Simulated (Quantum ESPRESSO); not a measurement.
**Mg2SO (invented, alpha-NaFeO2 type): deformation potentials from strained cells**

What does a small strain do to the gap and valleys of Mg2SO (invented, alpha-NaFeO2 type)? The cell was relaxed beforehand at this level; its volume lies 6.1 % over that of the starting entry.

Main program and level: Quantum ESPRESSO 7.5; DFT PBE, scalar-relativistic, plane waves, GBRV ultrasoft pseudopotentials.

This is a report of a sequence of runs, with most program output left out.

### 1. Set-up

Symmetry: R-3m, No. 166, trigonal system. Conventional cell: a = 3.365 Å, b = 3.365 Å, c = 16.636 Å, α = 90.00°, β = 90.00°, γ = 120.00°. Nearest to O lie 6 Mg at 2.28 Å. S has 6 Mg at 2.50 Å nearest. Nearest to Mg lie 3 O at 2.28 Å and 3 S at 2.50 Å. Farther neighbours and most contacts between anions are not listed.

### 2. Ground state

The self-consistent density of the unstrained cell, on which its band runs build.

The input, scf.in:

```
&control
   calculation = 'scf'
   prefix = 'x'
   outdir = './tmp'
   pseudo_dir = './pseudo'
   tprnfor = .true.
   tstress = .true.
/
&system
   ibrav = 0
   nat = 4
   ntyp = 3
   ecutwfc = 45.0
   ecutrho = 270.0
   occupations = 'fixed'
   nbnd = 18
/
&electrons
   conv_thr = 1.0d-12
   mixing_beta = 0.7
   electron_maxstep = 100
/
ATOMIC_SPECIES
 O      15.9990  O.upf
 S      32.0600  S.upf
 Mg     24.3050  Mg.upf
CELL_PARAMETERS angstrom
     1.682589007    0.971443216    5.545207388
    -1.682589007    0.971443216    5.545207388
     0.000000000   -1.942886432    5.545207388
ATOMIC_POSITIONS crystal
 O      0.000000000   0.000000000   0.000000000
 S      0.500000000   0.500000000   0.500000000
 Mg     0.261461713   0.261461713   0.261461713
 Mg     0.738538287   0.738538287   0.738538287
K_POINTS automatic
 9 9 9 0 0 0
```

On the command line:

```bash
$ OMP_NUM_THREADS=1 mpirun -n 4 pw.x -nk 4 -in scf.in > scf.out
```

It took 41 s on 4 MPI ranks of Arm Neoverse V1, shared host; peak memory 0.11 GiB.

This step gave:

* free energy: -4182.9504 eV
* energy per atom: -1045.7376 eV
* volume per atom: 13.60 Å³
* pressure: -0.04300 GPa
* gap on the ground-state mesh: 0.9661 eV

At this level the gap is 0.97 eV on the k-mesh of the self-consistent run, which can miss the band edges.

### 3. Curvature at the band edges

Central differences along 13 directions give the curvature at each extremum. Two step lengths are used, which the caption names.

The input, bands.in:

```
&control
  verbosity = 'high'
   calculation = 'bands'
   prefix = 'x'
   outdir = './tmp'
   pseudo_dir = './pseudo'
/
&system
  nbnd = 26
   ibrav = 0
   nat = 4
   ntyp = 3
   ecutwfc = 45.0
   ecutrho = 270.0
   occupations = 'fixed'
/
&electrons
  diago_full_acc = .true.
  diago_thr_init = 1.0d-9
   conv_thr = 1.0d-12
   mixing_beta = 0.7
   electron_maxstep = 100
/
ATOMIC_SPECIES
 O      15.9990  O.upf
 S      32.0600  S.upf
 Mg     24.3050  Mg.upf
CELL_PARAMETERS angstrom
     1.682589007    0.971443216    5.545207388
    -1.682589007    0.971443216    5.545207388
     0.000000000   -1.942886432    5.545207388
ATOMIC_POSITIONS crystal
 O      0.000000000   0.000000000   0.000000000
 S      0.500000000   0.500000000   0.500000000
 Mg     0.261461713   0.261461713   0.261461713
 Mg     0.738538287   0.738538287   0.738538287
K_POINTS crystal
 106
   0.000000000  0.000000000  0.000000000 1
   0.002142339 -0.002142339  0.000000000 1
   0.001236880  0.001236880 -0.002473760 1
   0.007060377  0.007060377  0.007060377 1
   0.002389469 -0.000640256 -0.001749212 1
   0.000640256 -0.002389469  0.001749212 1
   0.006507303  0.003477578  0.004992441 1
  -0.003477578 -0.006507303 -0.004992441 1
      [... 98 more points cut here ...]
```

On the command line:

```bash
$ OMP_NUM_THREADS=1 mpirun -n 4 pw.x -nk 4 -in bands.in > bands.out
```

Elapsed: 28 s, on 4 MPI ranks; peak memory 0.08 GiB; 1.9 min of CPU time.

Numbers from this step:

* gap: 0.9662 eV
* least direct gap at the extrema: 0.9662 eV

Principal masses from central differences at 0.008 and 0.03 1/Å; none where several bands meet, where no mass tensor could be fitted or where the gap at the point is too small for a parabola; 0.04 and 0.08 1/Å away from Γ, extrapolated to zero step, since the plane-wave count jumps with k. Band extrema:

```csv
band,point,k1,k2,k3,valleys in the zone,degeneracy,E - E_VBM (eV),direct gap there (eV),m1 (m_e),m2 (m_e),m3 (m_e),DOS mass of one valley (m_e),conductivity mass (m_e),non-parabolicity (1/eV)
conduction,Γ,0,0,0,1,1,0.9662,0.9662,0.212,0.304,0.304,0.27,0.266,-
valence,Γ,0,0,0,1,2,0,0.9662,-,-,-,-,-,-
```

The refined gap is 0.966 eV, within a few meV of the value on the ground-state mesh.

### 4. Ground state of the strained cell: uniform, +1 %

Uniform scaling of the cell gives the volume potentials and the stiffness against it.

The cell differs from the one that the last finished run ended in (a 5.876 → 5.934 Å, b 5.876 → 5.934 Å, c 5.876 → 5.934 Å).

The input, relax.in:

```
&control
   calculation = 'relax'
   prefix = 'x'
   outdir = './tmp'
   pseudo_dir = './pseudo'
   tprnfor = .true.
   tstress = .true.
   forc_conv_thr = 1.5d-04
   etot_conv_thr = 1.0d-06
   nstep = 40
/
&system
   ibrav = 0
   nat = 4
   ntyp = 3
   ecutwfc = 45.0
   ecutrho = 270.0
   occupations = 'fixed'
   nbnd = 18
/
&electrons
   conv_thr = 1.0d-10
   mixing_beta = 0.7
   electron_maxstep = 100
/
&ions
/
ATOMIC_SPECIES
 O      15.9990  O.upf
 S      32.0600  S.upf
 Mg     24.3050  Mg.upf
CELL_PARAMETERS angstrom
     1.699414897    0.981157648    5.600659462
    -1.699414897    0.981157648    5.600659462
     0.000000000   -1.962315296    5.600659462
ATOMIC_POSITIONS crystal
 O      0.000000000   0.000000000   0.000000000
 S      0.500000000   0.500000000   0.500000000
 Mg     0.261461713   0.261461713   0.261461713
 Mg     0.738538287   0.738538287   0.738538287
K_POINTS automatic
 6 6 6 0 0 0
```

On the command line:

```bash
$ OMP_NUM_THREADS=1 mpirun -n 4 pw.x -nk 4 -in relax.in > relax.out
```

Elapsed: 48 s, on 4 MPI ranks; peak memory 0.14 GiB; 3.2 min of CPU time.

Hardly anything moved in the relaxation; the energy changed by under 0.2 meV an atom.

### 5. Strained cell: uniform, +1 %

The levels at the band extrema in this cell.

The input, bands.in:

```
&control
  verbosity = 'high'
   calculation = 'bands'
   prefix = 'x'
   outdir = './tmp'
   pseudo_dir = './pseudo'
/
&system
  nbnd = 24
   ibrav = 0
   nat = 4
   ntyp = 3
   ecutwfc = 45.0
   ecutrho = 270.0
   occupations = 'fixed'
/
&electrons
  diago_full_acc = .true.
  diago_thr_init = 1.0d-9
   conv_thr = 1.0d-10
   mixing_beta = 0.7
   electron_maxstep = 100
/
ATOMIC_SPECIES
 O      15.9990  O.upf
 S      32.0600  S.upf
 Mg     24.3050  Mg.upf
CELL_PARAMETERS angstrom
     1.699414897    0.981157648    5.600659462
    -1.699414897    0.981157648    5.600659462
     0.000000000   -1.962315296    5.600659462
ATOMIC_POSITIONS crystal
 O      0.000000000   0.000000000   0.000000000
 S      0.500000000   0.500000000   0.500000000
 Mg     0.261244940   0.261244940   0.261244940
 Mg     0.738755060   0.738755060   0.738755060
K_POINTS crystal
 2
   0.000000000  0.000000000  0.000000000 1
   0.000000000  0.000000000  0.000000000 1
```

On the command line:

```bash
$ OMP_NUM_THREADS=1 mpirun -n 4 pw.x -nk 4 -in bands.in > bands.out
```

Elapsed: 2.1 s, on 4 MPI ranks; peak memory 0.14 GiB.

From the highest filled level of the list; bands 1 to 16 are filled. Levels at the listed points:

```csv
k1,k2,k3,band 14 (eV),band 15 (eV),band 16 (eV),band 17 (eV),band 18 (eV),band 19 (eV)
0,0,0,-1.506,0,0,0.9122,5.736,8.248
0,0,0,-1.506,0,0,0.9122,5.736,8.248
```

### 6. Ground state of the strained cell: uniform, -1 %

The same strain reversed: the difference of the two runs gives the linear term.

The cell differs from the one that the last finished run ended in (a 5.934 → 5.817 Å, b 5.934 → 5.817 Å, c 5.934 → 5.817 Å).

relax.in, as its differences from that of step 4:

```diff
@@ -32,5 +32,5 @@
 CELL_PARAMETERS angstrom
-     1.699414897    0.981157648    5.600659462
-    -1.699414897    0.981157648    5.600659462
-     0.000000000   -1.962315296    5.600659462
+     1.665763117    0.961728784    5.489755314
+    -1.665763117    0.961728784    5.489755314
+     0.000000000   -1.923457568    5.489755314
 ATOMIC_POSITIONS crystal
```

On the command line:

```bash
$ OMP_NUM_THREADS=1 mpirun -n 4 pw.x -nk 4 -in relax.in > relax.out
```

The job ended after 46 s (4 MPI ranks; peak memory 0.14 GiB).

No atom moved by 0.005 Å in the relaxation.

### 7. Strained cell: uniform, -1 %

bands.in, as its differences from that of step 5:

```diff
@@ -28,5 +28,5 @@
 CELL_PARAMETERS angstrom
-     1.699414897    0.981157648    5.600659462
-    -1.699414897    0.981157648    5.600659462
-     0.000000000   -1.962315296    5.600659462
+     1.665763117    0.961728784    5.489755314
+    -1.665763117    0.961728784    5.489755314
+     0.000000000   -1.923457568    5.489755314
 ATOMIC_POSITIONS crystal
@@ -34,4 +34,4 @@
  S      0.500000000   0.500000000   0.500000000
- Mg     0.261244940   0.261244940   0.261244940
- Mg     0.738755060   0.738755060   0.738755060
+ Mg     0.261669954   0.261669954   0.261669954
+ Mg     0.738330046   0.738330046   0.738330046
 K_POINTS crystal
```

On the command line:

```bash
$ OMP_NUM_THREADS=1 mpirun -n 4 pw.x -nk 4 -in bands.in > bands.out
```

Wall time 2.2 s (4 MPI ranks); peak memory 0.14 GiB.

From the highest filled level of the list; bands 1 to 16 are filled. Levels at the listed points:

```csv
k1,k2,k3,band 14 (eV),band 15 (eV),band 16 (eV),band 17 (eV),band 18 (eV),band 19 (eV)
0,0,0,-1.683,0,0,1.018,6.001,8.302
0,0,0,-1.683,0,0,1.018,6.001,8.302
```

### 8. Ground state of the strained cell: along x, +1 %

A stretch along x gives the potentials and stresses for that axis.

The cell differs from the one that the last finished run ended in (a 5.817 → 5.881 Å, b 5.817 → 5.881 Å, c 5.817 → 5.876 Å, γ 33.3 → 33.6°).

relax.in, as its differences from that of step 6:

```diff
@@ -32,5 +32,5 @@
 CELL_PARAMETERS angstrom
-     1.665763117    0.961728784    5.489755314
-    -1.665763117    0.961728784    5.489755314
-     0.000000000   -1.923457568    5.489755314
+     1.699414897    0.971443216    5.545207388
+    -1.699414897    0.971443216    5.545207388
+     0.000000000   -1.942886432    5.545207388
 ATOMIC_POSITIONS crystal
```

On the command line:

```bash
$ OMP_NUM_THREADS=1 mpirun -n 4 pw.x -nk 4 -in relax.in > relax.out
```

Run time: 2.8 min. Hardware: 4 MPI ranks; peak memory 0.14 GiB; 11 min of CPU time.

Relaxation path:

```csv
step,energy less that of the first step (eV),largest force (eV/Å)
1,0.0000,0.0503
2,-0.0001,0.0448
3,-0.0002,0.0396
4,-0.0003,0.0326
5,-0.0005,0.0238
6,-0.0006,0.0149
7,-0.0006,0.0112
8,-0.0006,0.0075
9,-0.0006,0.0010
```

The atoms that moved most (Å):

```csv
atom,dx,dy,dz,length
Mg3,0.000,-0.013,-0.001,0.013
Mg4,0.000,0.013,0.001,0.013
```

Final coordinates:

```
CELL_PARAMETERS angstrom
1.69941 0.97144 5.54521
-1.69941 0.97144 5.54521
0.00000 -1.94289 5.54521
ATOMIC_POSITIONS crystal
O 0.00000 0.00000 0.00000
S 0.50000 0.50000 0.50000
Mg 0.25922 0.25922 0.26570
Mg 0.74078 0.74078 0.73430
```

From the first step to the last the energy fell by 0.001 eV, and the largest move was 0.013 Å (Mg3 and 1 other atom alike).

### 9. Strained cell: along x, +1 %

bands.in, as its differences from that of step 7:

```diff
@@ -28,5 +28,5 @@
 CELL_PARAMETERS angstrom
-     1.665763117    0.961728784    5.489755314
-    -1.665763117    0.961728784    5.489755314
-     0.000000000   -1.923457568    5.489755314
+     1.699414897    0.971443216    5.545207388
+    -1.699414897    0.971443216    5.545207388
+     0.000000000   -1.942886432    5.545207388
 ATOMIC_POSITIONS crystal
@@ -34,4 +34,4 @@
  S      0.500000000   0.500000000   0.500000000
- Mg     0.261669954   0.261669954   0.261669954
- Mg     0.738330046   0.738330046   0.738330046
+ Mg     0.259219810   0.259219810   0.265701968
+ Mg     0.740780190   0.740780190   0.734298032
 K_POINTS crystal
```

On the command line:

```bash
$ OMP_NUM_THREADS=1 mpirun -n 4 pw.x -nk 4 -in bands.in > bands.out
```

The job ended after 2.2 s (4 MPI ranks; peak memory 0.14 GiB).

From the highest filled level of the list; bands 1 to 16 are filled. Levels at the listed points:

```csv
k1,k2,k3,band 14 (eV),band 15 (eV),band 16 (eV),band 17 (eV),band 18 (eV),band 19 (eV)
0,0,0,-1.546,-0.0884,0,0.9397,5.766,8.144
0,0,0,-1.546,-0.0884,0,0.9397,5.766,8.144
```

### 10. Ground state of the strained cell: along x, -1 %

The cell differs from the one that the last finished run ended in (γ 33.6 → 33.0°; other edges change by under 0.2 %).

relax.in, as its differences from that of step 8:

```diff
@@ -32,4 +32,4 @@
 CELL_PARAMETERS angstrom
-     1.699414897    0.971443216    5.545207388
-    -1.699414897    0.971443216    5.545207388
+     1.665763117    0.971443216    5.545207388
+    -1.665763117    0.971443216    5.545207388
      0.000000000   -1.942886432    5.545207388
```

On the command line:

```bash
$ OMP_NUM_THREADS=1 mpirun -n 4 pw.x -nk 4 -in relax.in > relax.out
```

Elapsed: 2.7 min, on 4 MPI ranks; peak memory 0.14 GiB; 11 min of CPU time.

Step by step:

```csv
step,energy less that of the first step (eV),largest force (eV/Å)
1,0.0000,0.0501
2,-0.0001,0.0446
3,-0.0002,0.0393
4,-0.0003,0.0323
5,-0.0004,0.0230
6,-0.0006,0.0134
7,-0.0006,0.0097
8,-0.0006,0.0061
9,-0.0006,0.0008
```

The atoms that moved most (Å):

```csv
atom,dx,dy,dz,length
Mg3,0.000,0.012,0.001,0.012
Mg4,0.000,-0.012,-0.001,0.012
```

Final coordinates:

```
CELL_PARAMETERS angstrom
1.66576 0.97144 5.54521
-1.66576 0.97144 5.54521
0.00000 -1.94289 5.54521
ATOMIC_POSITIONS crystal
O 0.00000 0.00000 0.00000
S 0.50000 0.50000 0.50000
Mg 0.26359 0.26359 0.25740
Mg 0.73641 0.73641 0.74260
```

First to last step the energy falls by 0.001 eV; the largest move, 0.012 Å, is that of Mg3 and 1 other atom alike.

### 11. Strained cell: along x, -1 %

bands.in, as its differences from that of step 9:

```diff
@@ -28,4 +28,4 @@
 CELL_PARAMETERS angstrom
-     1.699414897    0.971443216    5.545207388
-    -1.699414897    0.971443216    5.545207388
+     1.665763117    0.971443216    5.545207388
+    -1.665763117    0.971443216    5.545207388
      0.000000000   -1.942886432    5.545207388
@@ -34,4 +34,4 @@
  S      0.500000000   0.500000000   0.500000000
- Mg     0.259219810   0.259219810   0.265701968
- Mg     0.740780190   0.740780190   0.734298032
+ Mg     0.263588778   0.263588778   0.257398667
+ Mg     0.736411222   0.736411222   0.742601333
 K_POINTS crystal
```

On the command line:

```bash
$ OMP_NUM_THREADS=1 mpirun -n 4 pw.x -nk 4 -in bands.in > bands.out
```

Elapsed: 2.2 s, on 4 MPI ranks; peak memory 0.14 GiB; 8.5 s of CPU time.

From the highest filled level of the list; bands 1 to 16 are filled. Levels at the listed points:

```csv
k1,k2,k3,band 14 (eV),band 15 (eV),band 16 (eV),band 17 (eV),band 18 (eV),band 19 (eV)
0,0,0,-1.733,-0.0931,0,0.8979,5.869,8.181
0,0,0,-1.733,-0.0931,0,0.8979,5.869,8.181
```

### 12. Ground state of the strained cell: along z, +1 %

A stretch along z gives the potentials and stresses for that axis.

The cell differs from the one that the last finished run ended in (a 5.871 → 5.928 Å, b 5.871 → 5.928 Å, c 5.876 → 5.928 Å, α 33.2 → 33.0°, β 33.2 → 33.0°).

relax.in, as its differences from that of step 10:

```diff
@@ -32,5 +32,5 @@
 CELL_PARAMETERS angstrom
-     1.665763117    0.971443216    5.545207388
-    -1.665763117    0.971443216    5.545207388
-     0.000000000   -1.942886432    5.545207388
+     1.682589007    0.971443216    5.600659462
+    -1.682589007    0.971443216    5.600659462
+     0.000000000   -1.942886432    5.600659462
 ATOMIC_POSITIONS crystal
```

On the command line:

```bash
$ OMP_NUM_THREADS=1 mpirun -n 4 pw.x -nk 4 -in relax.in > relax.out
```

Run time: 42 s. Hardware: 4 MPI ranks; peak memory 0.14 GiB.

[end of part 1 of 2]

[Launcher and loader lines and one remark on files are left out of these logs.]

[Logs are printed without paths, hosts, clocks, repeated set-up lines and the standing remarks that a program may print on its own settings, such as how far it seeks lower states.]

[Hosts, paths, dates, database ids (printed as entryN), source tags and the programs' standing remarks are cut or masked in the printed files.]
